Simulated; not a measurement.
# Calculated records

## I(V) of Pd(111) + 3 layers Ir(111) / 4.0 Å vacuum / Pd(111)

The cell holds 25 atoms: 22 Pd and 3 Ir. Its edges and angles: a = 2.751 Å, b = 2.751 Å, c = 69.437 Å, α = 90.0°, β = 90.0°, γ = 120.0°. It derives from Pd and Ir. Regions: left lead, 14 atoms (11 Pd and 3 Ir); right lead, 11 atoms (11 Pd). Vacuum lies along c.

- method: plane-wave DFT, PBE, PAW files; density and current solved under bias between two reservoirs (Landauer), atoms on ideal sites; PAW set soft_1 (and 1 further level or step)
- program: unnamed code
- settings of one run: cutoff 420 eV, 8×8×1 k-mesh, Fermi-Dirac occupations, smearing width 0.1 eV, lead face Pd(111), overlayer Ir(111), overlayer layers 3, gap 4 A, plane to plane, PAW set soft 1
- cost: 1 run, 22 min in all on 4 threads of Arm Neoverse V1, shared host (the runs of this entry)
- notes: The program’s warnings: xc potential rough in thin density. On every other k-point the current differs by up to 3.5 % (at -0.5 V), a sign, though no proof, that the mesh serves. Spin-orbit coupling is left out, which matters for Ir.
- conductance at 0 V: 2.8e14 S/m²
- current density at -1 V: -2.73e14 A/m²
- current density at -0.5 V: -1.50e14 A/m²
- current density at 0.5 V: 1.27e14 A/m²
- current density at 1 V: 2.54e14 A/m²
- voltage drop at 1 V: 0.927 V

The junction passes 2.5e14 A/m² at 1 V and has a conductance of 2.8e14 S/m² at 0 V. With 0.23 G0 per surface cell the junction lies between tunnelling and contact.

[Hosts, paths, dates, database ids (printed as entryN), source tags and the programs' standing remarks are cut or masked in the printed files.]
